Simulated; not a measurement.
**Vibrations of species on Mo(110)**

Aim: bond lengths and vibrational modes of species bound on Mo(110).

Program: an electronic-structure code. Level of theory: DFT PBE, scalar-relativistic, plane waves, PAW; PAW set soft_1. Results are calculated unless marked as measured.

## Step 1: The bulk crystal behind the slab

Symmetry: Im-3m, No. 229, cubic system. The conventional cell has a = 3.160 Å, b = 3.160 Å, c = 3.160 Å, α = 90.00°, β = 90.00°, γ = 90.00°. Mo has 8 Mo at 2.74 Å nearest.

Coordinates:

```cif
data_structure
_symmetry_space_group_name_H-M 'Im-3m'
_symmetry_Int_Tables_number 229
_cell_length_a 3.1600
_cell_length_b 3.1600
_cell_length_c 3.1600
_cell_angle_alpha 90.000
_cell_angle_beta 90.000
_cell_angle_gamma 90.000
_cell_volume 31.55
loop_
_atom_site_label
_atom_site_type_symbol
_atom_site_symmetry_multiplicity
_atom_site_Wyckoff_symbol
_atom_site_fract_x
_atom_site_fract_y
_atom_site_fract_z
_atom_site_occupancy
Mo1 Mo 2 a 0.00000 0.00000 0.00000 1
```

## Step 2: Relaxation of the host

The host crystal is relaxed at the same level, and its volume sets the scale of the cells that follow.

input.yaml reads:

```yaml
crystal:
  lattice:
    - [-1.58, 1.58, 1.58]
    - [1.58, -1.58, 1.58]
    - [1.58, 1.58, -1.58]
  atoms:
    - { symbol: Mo, position: [0.0, 0.0, 0.0] }
kpoints:
  mp_grid: { grid: [22, 22, 22] }
hamiltonian:
  xc: pbe
  pseudopotentials: { kind: paw, paw: { folder: soft_1 } }
scf:
  occupations: { method: methfessel_paxton, width: 0.15 }
output:
  forces: true
  stress: true
  eigenvalues: true
relax:
  adjacent_minimum: "off"
  f_tol: 0.002
  max_steps: 60
  cell: { stress_tol: 0.02 }
```

The run is started by

```
$ dft run input.yaml --threads 8 --pin off --max-ram 20480MiB --backend cpu --events-out ev --progress --plain --runs-dir out
```

Numbers of over 12 decimals in the logs are rounded to 6 here.

The log of the run:

```text
The last accepted step is kept in <dir> (removed where the run ends without a failure and the disk answers)
Engine: dft, x86_64-unknown-linux-gnu
Pseudopotentials: kind: paw
Pseudopotential: Mo, paw, valence charge 14, recommended cutoff 420 eV (normal), soft_1/Mo.paw
Functional definition: PBE
  parameter kappa = 0.804
  parameter beta = 0.066725
  exchange = pbe_x(kappa = kappa, mu = beta*pi^2/3)
[...]
--- Relaxed structure (3 steps of the walk, 2 accepted, 1 SCFs on fresh bases) ---
  F+E_penalty+E_count = -4956.05511797 eV   max|allowed force component| = 0.000e0 eV/Å   (the final SCF, on the basis selected at the relaxed cell)
  cell:  # Å, volume = 15.7886 Å³
    - [-1.580377, 1.580377, 1.580377]
    - [1.580377, -1.580377, 1.580377]
    - [1.580377, 1.580377, -1.580377]
  atoms:
    - { symbol: Mo, position: [0.0, 0.0, 0.0] }
[key lines of the parts left out:]
SCF converged after 3 iterations
Free energy (F): -4956.055118 eV
Fermi energy:    20.812748 eV
P = ⅓ Tr σ = 0.0006 GPa (0.006 kbar)
```

Run time: 1.6 s. Hardware: 8 threads of Intel Xeon 6975P-C (Granite Rapids), shared host; peak memory 0.38 GiB.

Little changed from the start: no atom moved by 0.005 Å and no cell edge by 0.1 %.

This step gave:

| Item | Value |
| --- | --- |
| pressure | 6.11e-4 GPa |
| volume per atom | 15.79 Å³ |
| gap on the k-mesh | 0 eV |

The forces vanish by symmetry.

## Step 3: Letting the atoms settle: N at the threefold hollow site, 1 monolayer

The slab carries N at the threefold hollow site, 1 monolayer. Its plane takes the lattice constant of the bulk relaxed at this level. The lowest layers are held, and the other atoms relax. The program lengthens the typed cell of 23.0 Å along the normal to 39.9 Å, as its cut-off of the electrostatics needs, and moves no atom.

System of this step: N at the threefold hollow site, 1 monolayer on Mo(110). The cell holds 5 atoms: 4 Mo and 1 N. Its edges and angles: a = 3.161 Å, b = 2.737 Å, c = 39.876 Å, α = 90.0°, β = 90.0°, γ = 54.7°. It derives from Mo. Vacuum lies along c.

input.yaml reads:

```yaml
crystal:
  lattice:
    - [3.1607549426, 0.0, 0.0]
    - [1.5803774713, 2.2349938257, 0.0]
    - [0.0, 0.0, 23.0416134625]
  atoms:
    - { symbol: Mo, position: [0.5, 0.0, 0.325576] }
    - { symbol: Mo, position: [0.0, 0.0, 0.422574] }
    - { symbol: Mo, position: [0.5, 0.0, 0.519572] }
    - { symbol: Mo, position: [0.0, 0.0, 0.61657] }
    - { symbol: "N", position: [0.375, 0.25, 0.674424] }
  periodic: [true, true, false]
kpoints:
  mp_grid: { grid: [12, 12, 1] }
hamiltonian:
  xc: pbe
  pseudopotentials: { kind: paw, paw: { folder: soft_1 } }
scf:
  occupations: { method: methfessel_paxton, width: 0.15 }
output:
  forces: true
  eigenvalues: true
relax:
  adjacent_minimum: "off"
  f_tol: 0.003
  max_steps: 120
  constraints: [{ sites: [0, 1] }]
```

The log of the run:

```text
Warning: crystal.periodic: the lattice vector that does not repeat stood 0.000° off the slab's normal, 23.042 Å along it as the deck builds it. The run solves the slab on a vector along the normal, 39.876 Å long, with every atom where it was (on the deck's vector they left 15.00 Å outside them, and the widest stretch free of ions among them is 2.23 Å). A fractional position that the run reports is one of the run's ce [...]
[...]
crystal.periodic: the lattice vector that does not repeat stood 0.000° off the slab's normal, 23.042 Å along it as the deck builds it. The run solves the slab on a vector along the normal, 39.876 Å long, with every atom where it was (on the deck's vector they left 15.00 Å outside them, and the widest stretch free of ions among them is 2.23 Å). A fractional position that the run reports is one of the run's cell, which [...]
[...]
Crystal: 5 atoms, lattice volume = 281.695 Å³
Basis set: ecut = 420 eV, 5583 PW (Γ), exchange–correlation on 48×40×540 points (8 copies of the dense FFT grid, shifted against one another)
Bands: 37, of which v1, the nominal top of the filled ones, is band 31 counted from 1 (30 counted from 0)
Symmetry: 2 space group operations
[...]
k-points: 43 of 144 (time reversal used)
[...]
SCF iter   1: F=—  HF=-20211.479655 eV  |F-HF|=—  |Δ(HF+E_count)|=         —  Δρ=7.95e-2  dr2=1.02e2  ethr=3.10e-3  ⟨swp⟩=11.4  Hψ=10787  notcnv=0
[...]
SCF iter  13: F=-20205.664221 eV  HF=-20205.664221 eV  |F-HF|=2.73e-8  |Δ(HF+E_count)|=   1.69e-7  S|Δr|=    0.00e0  Δρ=3.96e-6  dr2=7.59e-8  ethr=3.69e-10  ⟨swp⟩=20.7  Hψ=12723  notcnv=0
SCF 1 converged in 13 iterations: F = -20205.664221 eV  dr2 = 7.59e-8
[...]
relax step   1: F+E_penalty+E_count = -20205.66422052 eV  Δ(F+E_penalty+E_count) = +0.000e0 eV  max|allowed force component| = 4.381e0 eV/Å  Δτ_max = 0.0000 Å  (13 SCF iters, dr2 threshold 2.25e-7 eV, accepted)
[...]
SCF iter   6: F=-20206.366875 eV  HF=-20206.366879 eV  |F-HF|=4.70e-6  |Δ(HF+E_count)|=   4.15e-5  S|Δr|=    0.00e0  Δρ=4.79e-5  dr2=1.52e-5  ethr=1.64e-7  ⟨swp⟩=16.0  Hψ=12277  notcnv=0
SCF 2 converged in 6 iterations: F = -20206.366875 eV  dr2 = 1.52e-5
relax step   2: F+E_penalty+E_count = -20206.36687463 eV  Δ(F+E_penalty+E_count) = -7.027e-1 eV  max|allowed force component| = 7.794e-1 eV/Å  Δτ_max = 0.1944 Å  (6 SCF iters, dr2 threshold 1.00e-4 eV, accepted)
[...]
SCF iter   1: F=—  HF=-20206.400994 eV  |F-HF|=—  |Δ(HF+E_count)|=         —  Δρ=6.78e-3  dr2=1.86e-1  ethr=2.53e-4  ⟨swp⟩=3.1  Hψ=7190  notcnv=0  defer=37
eigensolver tolerance schedule calibrated: the retry pair's looser diagonalisation under-reported the residual by θ = 0.17 (0.16/decade); ethr = c·dr2/N_el runs at the constant in force after the calibration composes with the one it found (an armed cap, an earlier calibration), c = 4.0e-2
[...]
SCF iter   2: F=—  HF=-20206.381531 eV  |F-HF|=—  |Δ(HF+E_count)|=   1.95e-2  S|Δr|=    0.00e0  Δρ=3.72e-3  dr2=9.15e-2  ethr=1.23e-4  ⟨swp⟩=4.0  Hψ=4082  notcnv=0  defer=37
[...]
SCF iter   6: F=-20206.370496 eV  HF=-20206.370493 eV  |F-HF|=3.68e-6  |Δ(HF+E_count)|=   1.42e-5  S|Δr|=    0.00e0  Δρ=2.84e-5  dr2=2.23e-6  ethr=2.51e-8  ⟨swp⟩=17.7  Hψ=10599  notcnv=0
SCF 3 converged in 6 iterations: F = -20206.370496 eV  dr2 = 2.23e-6
relax step   3: F+E_penalty+E_count = -20206.37049629 eV  Δ(F+E_penalty+E_count) = -3.622e-3 eV  max|allowed force component| = 5.407e-1 eV/Å  Δτ_max = 0.1350 Å  (6 SCF iters, dr2 threshold 3.80e-5 eV, accepted)
[...]
relax step   4: F+E_penalty+E_count = -20206.39067271 eV  Δ(F+E_penalty+E_count) = -2.018e-2 eV  max|allowed force component| = 9.041e-2 eV/Å  Δτ_max = 0.0678 Å  (6 SCF iters, dr2 threshold 1.83e-5 eV, accepted)
[...]
relax step   5: F+E_penalty+E_count = -20206.39239077 eV  Δ(F+E_penalty+E_count) = -1.718e-3 eV  max|allowed force component| = 2.707e-2 eV/Å  Δτ_max = 0.0223 Å  (7 SCF iters, dr2 threshold 5.11e-7 eV, accepted)
[...]
relax step   6: F+E_penalty+E_count = -20206.39245187 eV  Δ(F+E_penalty+E_count) = -6.110e-5 eV  max|allowed force component| = 3.463e-3 eV/Å  Δτ_max = 0.0083 Å  (6 SCF iters, dr2 threshold 4.58e-8 eV, accepted)
SCF iter   1: F=—  HF=-20206.392313 eV  |F-HF|=—  |Δ(HF+E_count)|=         —  Δρ=7.39e-5  dr2=1.12e-5  ethr=2.19e-7  ⟨swp⟩=2.8  Hψ=3183  notcnv=0
[...]
SCF iter   4: F=-20206.392454 eV  HF=-20206.392454 eV  |F-HF|=2.57e-8  |Δ(HF+E_count)|=   9.81e-8  S|Δr|=    0.00e0  Δρ=1.27e-6  dr2=5.85e-9  ethr=1.48e-11  ⟨swp⟩=13.2  Hψ=11083  notcnv=0
SCF 7 converged in 4 iterations: F = -20206.392454 eV  dr2 = 5.85e-9
relax step   7: F+E_penalty+E_count = -20206.39245389 eV  Δ(F+E_penalty+E_count) = -2.023e-6 eV  max|allowed force component| = 2.708e-4 eV/Å  Δτ_max = 0.0012 Å  (4 SCF iters, accepted)
SCF converged after 4 iterations
[...]
Free energy (F): -20206.392454 eV
[...]
Internal energy: -20206.391329 eV  (E = F + TS)
E sigma→0 (E₀):  -20206.392173 eV
Entropy (-TS):   -0.001125 eV (-0.225 meV/atom)
Fermi energy:    -5.505909 eV
[...]
--- Forces (eV/Å), atoms counted from 1 ---
  atom   1  Mo     0.00000000    -0.01936618     0.82227464
  atom   2  Mo     0.00000000     0.01939064    -0.82259239
  atom   3  Mo     0.00000000     0.00003718     0.00024596
  atom   4  Mo     0.00000000     0.00009688     0.00027084
  atom   5  N      0.00000000    -0.00016943    -0.00020955
  max |Σ_I F_I| component: 1.09e-5 eV/Å
--- Band table (eV; the first three rows and the last of 43) ---
  k-point 0: bands = [... 27 lower, -6.7868, -6.7620, -6.2749, -5.8785, -4.6608, -4.6285, -4.1465, -4.0178, ... 2 higher]
  k-point 1: bands = [... 27 lower, -6.7470, -6.6451, -6.4978, -5.9633, -5.5599, -4.9685, -4.6481, -4.3462, ... 2 higher]
  k-point 2: bands = [... 27 lower, -6.7721, -6.7354, -6.4156, -6.0194, -5.8165, -5.7789, -5.2416, -5.0888, ... 2 higher]
  k-point 42: bands = [... 27 lower, -6.9077, -6.7655, -6.4511, -6.2865, -5.4765, -4.6218, -4.2724, -3.9578, ... 2 higher]
--- Relaxed structure (7 steps of the walk, 7 accepted, 0 SCFs on fresh bases) ---
  F+E_penalty+E_count = -20206.39245389 eV   max|allowed force component| = 2.708e-4 eV/Å
  cell:  # Å, volume = 281.6950 Å³
    - [3.1607549426, 0.0, 0.0]
    - [1.5803774713, 2.2349938257, 0.0]
    - [0.0, 0.0, 39.876042]
  atoms:
    - { symbol: Mo, position: [0.5, 0.0, 0.188128] }
    - { symbol: Mo, position: [0.0, 0.0, 0.244176] }
    - { symbol: Mo, position: [0.502556, -0.00511191, 0.300033] }
    - { symbol: Mo, position: [0.023100, -0.046200, 0.358560] }
    - { symbol: N, position: [0.407597, 0.184807, 0.383956] }
```

Run time: 28 s. Hardware: 8 threads; peak memory 0.98 GiB.

This run has no spin polarisation although its electron count is odd.

Relaxation path:

```
step  energy less that of the first step (eV)  largest force component (eV/Å)
   1                                   0.0000                          4.3812
   2                                  -0.7027                          0.7794
   3                                  -0.7063                          0.5407
   4                                  -0.7265                          0.0904
   5                                  -0.7282                          0.0271
   6                                  -0.7282                          0.0035
   7                                  -0.7282                          0.0003
```

Forces are held to the 2 operations that the run works with; a distortion that breaks them can't arise in this run.

The atoms that moved most (Å):

```
atom     dx      dy      dz  length
  N5  0.000  -0.146  -0.229   0.272
 Mo4  0.000  -0.103   0.091   0.138
 Mo3  0.000  -0.011  -0.008   0.014
```

Final coordinates:

```cif
data_structure
_symmetry_space_group_name_H-M 'P 1'
_symmetry_Int_Tables_number 1
_cell_length_a 3.1608
_cell_length_b 2.7373
_cell_length_c 39.8760
_cell_angle_alpha 90.000
_cell_angle_beta 90.000
_cell_angle_gamma 54.736
_cell_volume 281.70
loop_
_atom_site_label
_atom_site_type_symbol
_atom_site_fract_x
_atom_site_fract_y
_atom_site_fract_z
_atom_site_occupancy
Mo1 Mo 0.50000 0.00000 0.18813 1
Mo2 Mo 0.00000 0.00000 0.24418 1
Mo3 Mo 0.50256 0.99489 0.30003 1
Mo4 Mo 0.02310 0.95380 0.35856 1
N5 N 0.40760 0.18481 0.38396 1
```

The largest force component left on a free atom is 0.27 meV/Å.

## Step 4: Force constants among chosen sites: N at the threefold hollow site, 1 monolayer

Only 2 sites are displaced (1 Mo and 1 N), with their periodic images, and all others stay at rest. This gives the modes that are localised on these sites for less work than the whole matrix.

input.yaml, the sections that differ from step 3:

```yaml
crystal:
  lattice:
    - [3.1607549426, 0.0, 0.0]
    - [1.5803774713, 2.2349938257, 0.0]
    - [0.0, 0.0, 39.8760415463]
  atoms:
    - { symbol: Mo, position: [0.5, 0.0, 0.1881279097] }
    - { symbol: Mo, position: [0.0, 0.0, 0.2441763623] }
    - { symbol: Mo, position: [0.5025559552, -0.0051119103, 0.3000333466] }
    - { symbol: Mo, position: [0.0230998962, -0.0461997923, 0.3585595936] }
    - { symbol: "N", position: [0.4075966568, 0.1848066864, 0.3839556642] }
  periodic: [true, true, false]
output:
  eigenvalues: true
phonons:
  method: fd
  supercell: [1, 1, 1]
  displaced_sites: [3, 4]
  rigid_motions: translations
# kpoints, hamiltonian, scf: as in step 3
# relax: removed
```

The log of the run:

```text
[...]
Crystal: 5 atoms, lattice volume = 281.695 Å³
Basis set: ecut = 420 eV, 5583 PW (Γ), exchange–correlation on 48×40×540 points (8 copies of the dense FFT grid, shifted against one another)
Bands: 37, of which v1, the nominal top of the filled ones, is band 31 counted from 1 (30 counted from 0)
Symmetry: 2 space group operations
k-points: 43 of 144 (time reversal used)
[...]
SCF iter   1: F=—  HF=-20212.224041 eV  |F-HF|=—  |Δ(HF+E_count)|=         —  Δρ=8.00e-2  dr2=7.07e1  ethr=3.10e-3  ⟨swp⟩=11.7  Hψ=11038  notcnv=0
[...]
SCF iter  14: F=-20206.392454 eV  HF=-20206.392454 eV  |F-HF|=1.11e-9  |Δ(HF+E_count)|=   1.87e-9  S|Δr|=    0.00e0  Δρ=1.10e-7  dr2=4.38e-11  ethr=1.00e-12  ⟨swp⟩=18.3  Hψ=13876  notcnv=0
SCF 1 converged in 14 iterations: F = -20206.392454 eV  dr2 = 4.38e-11
[...]
SCF iter   8: F=-20206.392424 eV  HF=-20206.392424 eV  |F-HF|=8.73e-11  |Δ(HF+E_count)|=  7.46e-10  S|Δr|=    0.00e0  Δρ=2.58e-8  dr2=2.24e-12  ethr=1.00e-12  ⟨swp⟩=11.3  Hψ=11608  notcnv=0
SCF 2 converged in 8 iterations: F = -20206.392424 eV  dr2 = 2.24e-12
[...]
SCF iter   5: F=-20206.392424 eV  HF=-20206.392424 eV  |F-HF|=1.75e-10  |Δ(HF+E_count)|=   1.24e-9  S|Δr|=    0.00e0  Δρ=1.90e-8  dr2=1.75e-12  ethr=1.00e-12  ⟨swp⟩=11.0  Hψ=11290  notcnv=0
SCF 3 converged in 5 iterations: F = -20206.392424 eV  dr2 = 1.75e-12
Symmetry: 1 space group operations
k-points: 74 of 144 (time reversal used)
[...]
SCF iter   9: F=-20206.392412 eV  HF=-20206.392412 eV  |F-HF|=7.28e-12  |Δ(HF+E_count)|=  4.22e-10  S|Δr|=    0.00e0  Δρ=1.36e-8  dr2=7.81e-13  ethr=1.00e-12  ⟨swp⟩=11.1  Hψ=19306  notcnv=0
SCF 4 converged in 9 iterations: F = -20206.392412 eV  dr2 = 7.81e-13
[...]
SCF iter   5: F=-20206.392411 eV  HF=-20206.392411 eV  |F-HF|=2.95e-10  |Δ(HF+E_count)|=  6.00e-10  S|Δr|=    0.00e0  Δρ=2.95e-8  dr2=4.19e-12  ethr=1.00e-12  ⟨swp⟩=10.3  Hψ=22968  notcnv=0
SCF 5 converged in 5 iterations: F = -20206.392411 eV  dr2 = 4.19e-12
[...]
SCF iter   8: F=-20206.392428 eV  HF=-20206.392428 eV  |F-HF|=3.49e-10  |Δ(HF+E_count)|=   1.11e-9  S|Δr|=    0.00e0  Δρ=2.50e-8  dr2=4.04e-12  ethr=1.00e-12  ⟨swp⟩=11.1  Hψ=11402  notcnv=0
SCF 6 converged in 8 iterations: F = -20206.392428 eV  dr2 = 4.04e-12
[...]
SCF iter   5: F=-20206.392429 eV  HF=-20206.392429 eV  |F-HF|=4.37e-10  |Δ(HF+E_count)|=   2.31e-9  S|Δr|=    0.00e0  Δρ=2.43e-8  dr2=2.55e-12  ethr=1.00e-12  ⟨swp⟩=11.3  Hψ=11577  notcnv=0
SCF 7 converged in 5 iterations: F = -20206.392429 eV  dr2 = 2.55e-12
[...]
SCF iter   8: F=-20206.392416 eV  HF=-20206.392416 eV  |F-HF|=2.91e-10  |Δ(HF+E_count)|=   2.64e-9  S|Δr|=    0.00e0  Δρ=3.85e-8  dr2=5.64e-12  ethr=1.00e-12  ⟨swp⟩=11.5  Hψ=20378  notcnv=0
SCF 8 converged in 8 iterations: F = -20206.392416 eV  dr2 = 5.64e-12
[...]
SCF iter   6: F=-20206.392417 eV  HF=-20206.392417 eV  |F-HF|=6.18e-11  |Δ(HF+E_count)|=  1.20e-10  S|Δr|=    0.00e0  Δρ=1.17e-8  dr2=7.29e-13  ethr=1.00e-12  ⟨swp⟩=9.2  Hψ=16456  notcnv=0
SCF 9 converged in 6 iterations: F = -20206.392417 eV  dr2 = 7.29e-13
SCF converged after 14 iterations
[...]
Free energy (F): -20206.392454 eV
[...]
Internal energy: -20206.391329 eV  (E = F + TS)
E sigma→0 (E₀):  -20206.392173 eV
Entropy (-TS):   -0.001125 eV (-0.225 meV/atom)
Fermi energy:    -5.505928 eV
[...]
--- Forces (eV/Å), atoms counted from 1 ---
  atom   1  Mo     0.00000000    -0.01936666     0.82228608
  atom   2  Mo     0.00000000     0.01939097    -0.82260118
  atom   3  Mo     0.00000000     0.00004194     0.00024914
  atom   4  Mo     0.00000000     0.00007944     0.00025849
  atom   5  N      0.00000000    -0.00014644    -0.00019014
  max |Σ_I F_I| component: 2.39e-6 eV/Å
--- Band table (eV; the first three rows and the last of 43) ---
  k-point 0: bands = [... 27 lower, -6.7868, -6.7620, -6.2749, -5.8786, -4.6608, -4.6286, -4.1465, -4.0179, ... 2 higher]
  k-point 1: bands = [... 27 lower, -6.7470, -6.6451, -6.4978, -5.9633, -5.5599, -4.9685, -4.6481, -4.3463, ... 2 higher]
  k-point 2: bands = [... 27 lower, -6.7721, -6.7354, -6.4156, -6.0194, -5.8165, -5.7789, -5.2417, -5.0888, ... 2 higher]
  k-point 42: bands = [... 27 lower, -6.9078, -6.7655, -6.4512, -6.2866, -5.4765, -4.6218, -4.2725, -3.9579, ... 2 higher]
--- Phonons: 8 displaced members + reference (amplitude 0.0025 Å, Σ member SCF iterations 54) ---
  symmetry images taken by strict's conditions (phonons.symmetry_images: auto; settled by no image being taken that strict refuses)
  force constants formed among 2 of 5 sites (Mo 3, N 4); the other 3 at rest. The modes move the named sites alone.
  the frequencies, the zero-point energy and the sums are of the block with the acoustic sum rule laid on its rows. Row sums over every site: 2.7e-4 eV/Å² at the most
  transpose residual: 1.2e-4 eV/Å²
  largest component of a force at the reference: 2.6e-4 eV/Å on a named site, 8.2e-1 eV/Å on a site at rest
  frequencies among the named sites at Γ of the cell (cm⁻¹): 55.07 62.69 130.56 405.56 419.90 601.89
  unstable modes among the named sites: 0
  frequencies as built, with no sum rule (cm⁻¹): 55.07 62.70 130.55 405.56 419.90 601.89
  zero-point energy: 0.103878 eV/cell   skipped modes (ω ≤ 0): 0
  not written: the harmonic force-constant file, the file of eigenvectors (these modes' are written with the force constants), the density of states and the dispersion, which are of every site
```

The job ended after 44 s (8 threads; peak memory 1.2 GiB; 4.5 min of CPU time).

The column dr2 measures how far the density is from self-consistency, as an energy; F and HF (Harris–Foulkes) agree once it is small.

The other atoms of the cell are at rest; shares are of the kinetic energy, a minus sign marks an imaginary mode, and where like sites share a mode the one named is one choice of several. Modes of the displaced sites:

```
mode  frequency (cm⁻¹)  share of Mo (%)  share of N (%)  site with the largest share  its share (%)
   1              55.1               86              14                          Mo4             86
   2              62.7               91               9                          Mo4             91
   3             130.6               88              12                          Mo4             88
   4             405.6                9              91                           N5             91
   5             419.9               13              87                           N5             87
   6             601.9               12              88                           N5             88
```

The same force constants with another mass on the added atoms, against the natural mean mass; listed are the real modes with at least half of their motion on these atoms, followed through small steps of mass, less those that pass through avoided crossings, where the squared overlap of new and old mass-weighted patterns is under 0.8. Modes after a change of mass:

```
substitution  mode  frequency (cm⁻¹)  after (cm⁻¹)  ratio
         15N     4             405.6         393.2  1.032
         15N     5             419.9         407.7   1.03
         15N     6             601.9         584.2   1.03
```

The highest mode of the block lies at 601.9 cm⁻¹; the acoustic sum rule moved it by 0.0 cm⁻¹.

(Continued in part 2 of 2.)

[Logs are printed without paths, hosts, clocks, repeated set-up lines and the standing remarks that a program may print on its own settings, such as how far it seeks lower states.]

[Hosts, paths, dates, database ids (printed as entryN), source tags and the programs' standing remarks are cut or masked in the printed files.]
